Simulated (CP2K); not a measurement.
Two runs for the N K edge of N-methylpyrrole. Run A: CP2K XAS_TDP, all-electron GAPW, PBEh(45%), aug-cc-pVDZ, TDA, no relativity. Run B differs in one setting.

First lines with a strength over 0.0015. A:

```
              atom  energy (eV)  states  strength, one atom
N2 (bonded to 3 C)       398.28       1              0.0340
                         400.72       1              0.0110
                         401.29       1              0.0015
                         401.41       1              0.0043
                         401.64       1              0.0020
```

B:

```csv
atom,energy (eV),states,"strength, one atom"
N2 (bonded to 3 C),402.60,1,0.0336
,405.04,1,0.0109
,405.61,1,0.0015
,405.73,1,0.0043
,405.96,1,0.0019
```

Which was it: the functional, GW2X switched on, the basis, scalar relativity switched on?

GW2X switched on. GW2X shifts an atom's lines together and keeps their spacings. Against PBEh(45%) in aug-cc-pVDZ, the leading line moves by +4.32 eV, to 402.60 eV.

Wall times of the underlying runs (CP2K, core-level spectrum, PBEh(45%), all-electron, C5H7N, 13 atoms, basis aug-cc-pVDZ): 2 runs, 25 to 73 s each, on 2 threads of Arm Neoverse V2, shared host.

[Banner, clock and machine lines of the logs are left out without a mark of their own.]

[Logs are printed without paths, hosts, clocks, repeated set-up lines and the standing remarks that a program may print on its own settings, such as how far it seeks lower states.]

[Hosts, paths, dates, database ids (printed as entryN), source tags and the programs' standing remarks are cut or masked in the printed files.]
